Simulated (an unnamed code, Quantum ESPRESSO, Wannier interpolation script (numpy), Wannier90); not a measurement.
# Do two codes agree on the Hall response of 1T CrTe2 monolayer?, part 2 of 2

The same cell of 1T CrTe2 monolayer goes through two programs. Which numbers are robust?

unnamed code, and Quantum ESPRESSO with Wannier90; PBE, plane waves, spinors with spin–orbit coupling; Wannier interpolation.

So far. Step 7 (Interpolation on dense meshes): On the meshes from coarse to fine the spin Hall component z:xy at 100 K reads 0.129, 0.112 and 0.111 (hbar/e) e²/h. The value is small, and the last step changes it by about 0.002. Step 8 (SCF on spinors, Quantum ESPRESSO): The run ends ferromagnetic, in the typed pattern.

## (11) Wannier90

The subspace is chosen for smoothness across the zone with the frozen states kept; with no localisation steps the functions are the projections of the trial orbitals on that subspace.

Contents of w.win:

```
num_wann = 28
num_bands = 94
exclude_bands = 1-28
dis_win_max = 19.29
dis_froz_max = 4.12
dis_num_iter = 100
dis_conv_tol = 1e-7
dis_mix_ratio = 0.8
num_iter = 0
conv_tol = 1e-6
conv_window = 4
num_print_cycles = 50
guiding_centres = true
spinors = true
spn_formatted = true
write_u_matrices = true
begin projections
f=0.000000,0.000000,0.500000:s;d
f=0.333333,0.666667,0.601559:s;p
f=0.666667,0.333333,0.398441:s;p
end projections
begin unit_cell_cart
ang
 3.71213624 0.00000000 -0.00000000
 -1.85606812 3.21480429 -0.00000000
 -0.00000000 -0.00000000 16.20000000
end unit_cell_cart
begin atoms_frac
Cr 0.00000000 0.00000000 0.50000000
Te 0.33333333 0.66666667 0.60155876
Te 0.66666667 0.33333333 0.39844124
end atoms_frac
mp_grid = 4 4 1
begin kpoints
 0.0000000000 0.0000000000 0.0000000000
 0.0000000000 0.2500000000 0.0000000000
 0.0000000000 0.5000000000 0.0000000000
 ... (the rest of the uniform mesh)
end kpoints
```

Run with:

```
$ OMP_NUM_THREADS=1 mpirun -n 4 wannier90.x w > wannier90.out
```

Numbers from this step:

* gauge-invariant spread: 35.55 Å²
* diagonal spread: 0.08760 Å²
* off-diagonal spread: 13.30 Å²
* total spread: 48.94 Å²

Interpolated by postw90 (geninterp) along a path through the zone, the model misses the run's bands near the Fermi energy by 38 meV r.m.s. (132 meV at most).

## (12) Sums over the zone

The same sums are made on Wannier90's model.

A script takes Wannier90's subspace and gauge as they are, with no iterations of its own, and reads the exact spin matrices. Pairs of states closer than 0.02 eV are damped in the spin and orbital sums (the key broadening serves the optics alone). Meshes are rounded to multiples of the Wannier mesh, and the results are averaged over the point group, which imposes its zeros and equalities. The cell holds 16.2 Å along the normal, vacuum included. Logs give S/cm of that cell; tables and results give the sheet's conductance, and components with a current or field along the normal have no meaning. The axis is that of the majority spin, which the programs print as a positive magnetization.

Contents of berry.in:

```
seed = w
model = wannier90
reduce_mesh = true
fermi_energy = 1.12428
temperature = 100
threads = 4
electrons = 18
moments = -0.000 -0.000 2.790  0.000 -0.000 -0.140  0.000 -0.000 -0.140
meshes = 52 52 1  108 108 1  164 164 1
outer_window = -11.2 19.29
frozen_window = -11.2 4.12
broadening = 0.05
plane = -0.5 -0.5 -0.0  1 0 0  0 1 0
plane_points = 61
node_window = 0.2
node_mesh = 14
```

Run with:

```
$ python berry.py berry.in
```

Wall time 6.6 s (4 threads); peak memory 0.15 GiB; 16 s of CPU time.

Counting electrons on the dense mesh moves the Fermi energy by -30 meV from the typed one; the mesh and smearing of the self-consistent run and the miss of the model all enter. All sums of the script use the moved value.

The model follows the run's bands within 1.5 eV of the Fermi energy to 38 meV r.m.s. and 132 meV at worst, inside the 50 and 400 meV that were set as limits.

On the meshes from coarse to fine the Hall conductance at 100 K reads 0.217, 0.223 and 0.218 e²/h. The last step changes it by about 2 %, so at the Fermi energy the sum has settled for this model.

On the meshes from coarse to fine the spin Hall component z:xy at 100 K reads 0.138, 0.139 and 0.137 (hbar/e) e²/h. The last step changes it by about 2 %, so at the Fermi energy the sum has settled for this model.

## (13) Side by side

Potentials: norm-conserving in the unnamed code, norm-conserving in Quantum ESPRESSO (PseudoDojo in both, but not the same files for Te). Cutoffs 1020 and 1088.5 eV, self-consistent meshes 7×7×1 and 9×9×1, smearing 0.05 and 0.05 eV.

```csv
quantity,unnamed code,Quantum ESPRESSO
"Hall conductivity, xy (e²/h)",0.242,0.218
spin Hall conductivity ((hbar/e) e²/h),0.111,0.137
"miss along the path near the Fermi energy, r.m.s. (eV)",0.03109,0.0375
```

The runs together. Table of anomalous Hall conductivity by shift of the Fermi energy, zero at the neutral filling:

```csv
shift of the Fermi energy (eV),unnamed code (e²/h),Quantum ESPRESSO (e²/h)
-1.50,0.126,0.115
-1.40,0.557,1.03
-1.35,0.871,1.02
-1.25,2.97,2.41
-1.20,4.11,3.50
-1.10,4.24,4.18
-1.00,-0.213,-2.43
-0.95,-2.66,-2.03
-0.85,-1.71,-1.01
-0.75,-0.367,-0.209
-0.70,-0.78,-0.608
-0.60,2.01,2.01
-0.55,-0.009,0.089
-0.45,-0.685,1.24
-0.35,-0.056,-0.179
-0.30,0.112,0.373
-0.20,0.53,0.42
-0.10,0.412,0.317
-0.05,0.32,0.26
0.00,0.242,0.218
0.05,0.199,0.189
0.10,0.197,0.181
0.20,0.226,0.221
0.30,0.177,0.279
0.35,0.24,0.311
0.45,0.136,0.342
0.55,0.284,0.386
0.60,0.253,0.391
0.70,0.161,0.181
0.75,0.099,0.116
0.85,-0.031,-0.01
0.95,-0.185,-0.19
1.00,-0.286,-0.45
1.10,-0.759,-0.417
1.20,-0.631,-0.473
1.25,-0.663,-0.499
1.35,-0.727,-0.55
1.40,-0.754,-0.577
1.50,-0.832,-1.01
```

## (14) Size in conductance quanta

The log gives 52.1 S/cm for a cell 16.20 Å high. A sheet's conductance is that value times the height: 52.1 S/cm × 16.20×10⁻⁸ cm = 0.844×10⁻⁵ S. One quantum is e²/h = 3.874×10⁻⁵ S, so the sheet carries 0.218 e²/h, whatever the vacuum.

## (15) What came out

```yaml
hall_conductivity_xy_dft: 0.242 e²/h
hall_conductivity_xy_quantum_espresso: 0.218 e²/h
spin_hall_conductivity_dft: 0.111 (hbar/e) e²/h
spin_hall_conductivity_quantum_espresso: 0.137 (hbar/e) e²/h
```

What this shows: The Hall conductivities, 0.242 and 0.218, differ by 9.9 % of the larger. The spin Hall conductivities, 0.111 and 0.137, differ by 19 % of the larger, more than the last mesh step of either sum. The cause can lie in the models or in the self-consistent states themselves; these runs don't tell which. In doubt for the unnamed code: the Hall value (on a common mesh another Wannier model of this state gives -0.744 against 0.246 for one component) and the spin Hall value (on the coarsest mesh the averaging over the point group removed a part that isn't small against it; on a common mesh another Wannier model of this state gives -0.274 against 0.112 for one component). A shift of the Fermi energy by ±0.1 eV moves the largest component of the unnamed-code model between 0.197 and 0.412 e²/h, so doping, disorder or another functional can change it much. Over the scan the two curves (xy) lie furthest apart at a shift of -1.00 eV (-0.213 against -2.43), which is 48 % of the larger curve's peak; it is a single point of the scan and may be an artefact of the mesh. Both models are summed by one script on like meshes, so this tests the states and the Wannier functions, not the sum. The spin operators differ too: projected for the unnamed code, exact for Quantum ESPRESSO. The self-consistent runs give net moments of 2.40 and 2.56 μB a cell. In the results only the spin Hall component with the spin along the moments is given; where spin–orbit splittings are small, it also hangs on the damping of close pairs (0.02 eV here). Only the intrinsic part is computed; wherever there are carriers, scattering adds side-jump and skew parts of either sign. The typed magnetic state was kept; it was not shown to be the lowest, and a real sample may order otherwise.

[Logs and program files are shortened in this print: banners, set-up blocks, solver, clock and traceback lines can be left out without a mark of their own.]

[Logs are printed without paths, hosts, clocks, repeated set-up lines and the standing remarks that a program may print on its own settings, such as how far it seeks lower states.]

[Hosts, paths, dates, database ids (printed as entryN), source tags and the programs' standing remarks are cut or masked in the printed files.]

[Where a cell is said to come from a database of computed structures, the database is the Materials Project.]

[Lattice constants of own cells that a recipe calls measured were typed without a cited source.]

[This study's Quantum ESPRESSO runs used version 7.5.]
